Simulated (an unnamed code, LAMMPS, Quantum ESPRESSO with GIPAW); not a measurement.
# P2Si3Ca2Na4O15: 23Na MQMAS, from peak positions to sites

The model is a phosphosilicate glass of 26 atoms, P2Si3Ca2Na4O15, relaxed by DFT; shifts by GIPAW (PBE, against aqueous Na+), field gradients by PAW. The triple-quantum MAS spectrum is simulated at 14.1 T (158.9 MHz, spin 3/2), sheared, with both axes in ppm so that δ_F1 = δ_iso − (10/17) δ_QIS and the centre of gravity δ_F2 = δ_iso + δ_QIS.

| ridge | atoms | δ_F1 (ppm) | δ_F2 (ppm) |
| --- | --- | --- | --- |
| 1 | 1 | 28.60 | -3.04 |
| 2 | 1 | 10.33 | -5.68 |
| 3 | 1 | 7.48 | -5.08 |
| 4 | 1 | 5.00 | -2.92 |

**Question.** Find δ_iso and P_Q for each ridge.

δ_iso = (17 δ_F1 + 10 δ_F2) / 27 and δ_QIS = (17/27)(δ_F2 − δ_F1) = −25000 (P_Q/ν0)² ppm, with P_Q = |C_Q| (1 + η²/3)^½.

| ridge | δ_iso (ppm) | P_Q (MHz) | surroundings in the model | mean bond (Å) | bridge angle (°) |
| --- | --- | --- | --- | --- | --- |
| 1 | 16.9 | 4.48 | Na[5] | 2.387 | - |
| 2 | 4.4 | 3.19 | Na[5] | 2.473 | - |
| 3 | 2.8 | 2.83 | Na[6] | 2.504 | - |
| 4 | 2.1 | 2.24 | Na[4] | 2.437 | - |

The last columns come from the model and can't be read from the spectrum alone. By surroundings the 23Na shifts are Na[5]: 4.4 to 16.9; Na[6]: 2.8; Na[4]: 2.1 ppm. A cell this small, quenched at 20 K/ps, samples local units but gives no reliable shares of them. Strain and the lack of motion tend to raise the couplings of tetrahedral and modifier sites above measured ones. The k mesh (2×2×2, shifted) is coarse and was not converged for this cell. The reference line of 23Na has a scatter of 2.9 ppm.

Wall times in the study that this comes from, which may hold more runs than are used here (PBE, Na4Ca2Si3P2O15, 26 atoms, k-mesh 2×2×2), on shared hosts:

| program | run | cutoff | hardware | wall time |
| --- | --- | --- | --- | --- |
| unnamed code | SCF and fields at the nuclei | 420 eV | 4 threads of Arm Neoverse V1 | 10 s |

Each time is that of one step. Some steps read the files of earlier runs, which need not all be listed here.

[Hosts, paths, dates, database ids (printed as entryN), source tags and the programs' standing remarks are cut or masked in the printed files.]

[Where a shifted k mesh is named, it is that of the shielding runs; field gradients and relaxations by the unnamed code can have run on the unshifted mesh.]

[This study's Quantum ESPRESSO runs used a patched development version (8.0dev).]
